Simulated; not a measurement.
# Ca on Nb(100): change of the work function, part 3 of 3

Wanted: Δφ(θ) for Ca/Nb(100), starting from the top site.

Plane-wave DFT, PBE, built-in PAW (the session's first sound run).

So far, work function, upper face (eV): step 2 (the clean slab, PBE) 3.60; step 5 (adsorbate added, k-mesh 5×5×1, coverage 0.5 ML, PBE) 2.75; step 7 (the 0.25 ML cell at another level of theory, cutoff 420 eV, functional RPBE) 2.51; step 8 (the 0.25 ML cell at another level of theory, cutoff 1115.67 eV, functional PBE, PBE norm-conserving) 2.59; step 9 (the 0.25 ML cell at another level of theory, cutoff 420 eV, functional PBEsol) 2.60.

**11. A changed input**

This step: plane-wave DFT, PBE, built-in PAW.

System of this step: Ca/Nb(100). The cell holds 22 atoms: 20 Nb and 2 Ca. Cell: a = 6.600 Å, b = 6.600 Å, c = 28.007 Å, α = 90.0°, β = 90.0°, γ = 90.0°. Vacuum lies along c.

An input spoilt on purpose, to show how the run answers: it repeats the earlier run at 0.5 ML with efield.ramp_width from 0.06 to 0.9, and scf.max_iter set to 75.

Contents of input.yaml:

```yaml
crystal:
  lattice:
    - [6.6, 0.0, 0.0]
    - [0.0, 6.6, 0.0]
    - [0.0, 0.0, 28.0071945888]
  atoms:
    - { symbol: Nb, position: [0.0, 0.0, 0.3213460017] }
    - { symbol: Nb, position: [0.25, 0.25, 0.3802594354] }
    - { symbol: Nb, position: [0.0, 0.0, 0.4391526031] }
    - { symbol: Nb, position: [0.25, 0.25, 0.4996711904] }
    - { symbol: Nb, position: [0.0, 0.0, 0.551186751] }
    - { symbol: Nb, position: [0.0, 0.5, 0.3213460017] }
    - { symbol: Nb, position: [0.25, 0.75, 0.3802594354] }
    - { symbol: Nb, position: [0.0, 0.5, 0.4391526031] }
    - { symbol: Nb, position: [0.25, 0.75, 0.4996711904] }
    - { symbol: Nb, position: [0.0, 0.5, 0.551186751] }
    - { symbol: Nb, position: [0.5, 0.0, 0.3213460017] }
    - { symbol: Nb, position: [0.75, 0.25, 0.3802594354] }
    - { symbol: Nb, position: [0.5, 0.0, 0.4391526031] }
    - { symbol: Nb, position: [0.75, 0.25, 0.4996711904] }
    - { symbol: Nb, position: [0.5, 0.0, 0.551186751] }
    - { symbol: Nb, position: [0.5, 0.5, 0.3213460017] }
    - { symbol: Nb, position: [0.75, 0.75, 0.3802594354] }
    - { symbol: Nb, position: [0.5, 0.5, 0.4391526031] }
    - { symbol: Nb, position: [0.75, 0.75, 0.4996711904] }
    - { symbol: Nb, position: [0.5, 0.5, 0.551186751] }
    - { symbol: Ca, position: [0.0, 0.0, 0.6786539983] }
    - { symbol: Ca, position: [0.5, 0.5, 0.6786539983] }
kpoints:
  mp_grid: { grid: [5, 5, 1] }
hamiltonian:
  xc: pbe
scf:
  occupations: { method: fermi_dirac, width: 0.1 }
  convergence: { dr2_threshold: 1.0e-08 }
  max_iter: 75
efield:
  axis: 3
  dipole_correction: true
  ramp_position: 0.97
  ramp_width: 0.9
relax:
  f_tol: 0.02
  max_steps: 60
  constraints: [{ sites: [0, 1, 5, 6, 10, 11, 15, 16] }]
output:
  bader: true
  dos: { projected: true, e_range: [-8, 4] }
  write_potential: true
  write_density: true
  volumetric_format: npy
```

On the command line:

```
dft run input.yaml --threads 4 --pin off --max-ram 12288MiB --backend cpu --events-out ev --progress --plain --runs-dir out
```

Run time: 0.39 s. Hardware: 4 threads of Arm Neoverse V1, shared host; peak memory 1 GiB.

The input was rejected at the start.

The program's message: “Error: efield: ion 0 (Nb) at fractional coordinate 0.3213 along the field axis lies inside the sawtooth ramp with 2 of the planes that the density is read on at each end, [0.9596, 0.8804] — the ramp m …”

The fault put into the input: a ramp so wide that it reaches the atoms.

**12. A changed input**

System of this step: Nb(100). The cell holds 5 atoms: 5 Nb. Its edges and angles: a = 3.300 Å, b = 3.300 Å, c = 24.600 Å, α = 90.0°, β = 90.0°, γ = 90.0°. Vacuum lies along c.

Another changed input: it repeats the earlier run at 0 ML with relax.f_tol from 0.02 to 0.05, relax.max_displacement to 0.3 and basis.xc_grid to 1.

Contents of input.yaml:

```yaml
crystal:
  lattice:
    - [3.3, 0.0, 0.0]
    - [0.0, 3.3, 0.0]
    - [0.0, 0.0, 24.6]
  atoms:
    - { symbol: Nb, position: [0.0, 0.0, 0.3658536585] }
    - { symbol: Nb, position: [0.5, 0.5, 0.4329268293] }
    - { symbol: Nb, position: [0.0, 0.0, 0.5] }
    - { symbol: Nb, position: [0.5, 0.5, 0.5670731707] }
    - { symbol: Nb, position: [0.0, 0.0, 0.6341463415] }
kpoints:
  mp_grid: { grid: [9, 9, 1] }
hamiltonian:
  xc: pbe
scf:
  occupations: { method: fermi_dirac, width: 0.1 }
  convergence: { dr2_threshold: 1.0e-08 }
efield:
  axis: 3
  dipole_correction: true
  ramp_position: 0.97
  ramp_width: 0.06
relax:
  f_tol: 0.05
  max_steps: 60
  constraints: [{ sites: [0, 1] }]
  max_displacement: 0.3
output:
  write_potential: true
  write_density: true
  volumetric_format: npy
basis:
  xc_grid: 1
```

Wall time 18 s (4 threads); peak memory 0.58 GiB.

The steps of the relaxation:

```
step  energy less that of the first step (eV)  largest force component (eV/Å)
   1                                   0.0000                          1.2171
   2                                   0.0957                          1.9807
   3                                  -0.1293                          0.1504
   4                                  -0.1282                          0.1414
   5                                  -0.1316                          0.0097
```

Relaxation steps 2, 4 were tried and not accepted.

The run keeps the 8 symmetry operations that it works with, so distortions that break them were not tested.

The atoms that moved most (Å):

```
atom     dx     dy      dz  length
 Nb5  0.000  0.000  -0.163   0.163
 Nb4  0.000  0.000   0.044   0.044
```

The relaxed structure:

```xyz
5
Lattice="3.3000 0.0000 0.0000 0.0000 3.3000 0.0000 0.0000 0.0000 24.6000" Properties=species:S:1:pos:R:3
Nb    0.0000    0.0000    9.0000
Nb    1.6500    1.6500   10.6500
Nb    0.0000    0.0000   12.3006
Nb    1.6500    1.6500   13.9941
Nb    0.0000    0.0000   15.4366
```

Numbers from this step:

```yaml
energy_at_zero_smearing: -22758.0916 eV
work_function_upper_face: 3.596 eV
work_function_lower_face: 3.728 eV
dipole_along_the_normal: 0.007951 e·Å
step_between_the_vacuum_levels: -0.1321 eV
```

```
                      quantity  this run  earlier run  difference
work function, upper face (eV)     3.596        3.596     -2.9e-5
work function, lower face (eV)     3.728        3.728      2.2e-4
 dipole along the normal (e·Å)  0.007951     0.007936      1.5e-5
```

Nothing in the table moves by 0.01 in its unit (for the dipole 0.5 % and 5e-5 e·Å). The run took 47 SCF cycles against 46.

From the first step to the last the energy fell by 0.132 eV, and the largest move was 0.16 Å (Nb5). Judged within 0.08 Å, the space group went from P4/mmm to P4mm.

**13. Results**

```
work function of the clean face                        : 3.60 eV
work function at 0.11 ML                               : 2.84 eV
work function at 0.25 ML                               : 2.59 eV
work function at 0.5 ML                                : 2.75 eV
dipole per adsorbate at 0.11 ML, positive end outwards : 1.97 D
```

In words: Ca lowers the work function of Nb(100) at the lowest coverage, by 0.75 eV: the adsorbate layer has its positive end outwards. The dipole per adsorbate falls from 1.97 to 0.48 D as the layer fills. Neighbouring dipoles depolarise each other, and heights and bonding change with coverage too. The work function passes a minimum near 0.25 ML among the coverages run and rises again. The slab has 5 layers, at the tabulated experimental lattice constant, one starting site was run, and quantum-size effects of a slab this thin can reach one or two tenths of an eV.

[Logs are printed without paths, hosts, clocks, repeated set-up lines and the standing remarks that a program may print on its own settings, such as how far it seeks lower states.]

[Hosts, paths, dates, database ids (printed as entryN), source tags and the programs' standing remarks are cut or masked in the printed files.]

[Maps of the electrostatic potential energy from the program leave out the sawtooth potential of an applied field or a dipole correction, so their vacuum need not be flat; planar profiles and work functions include it.]
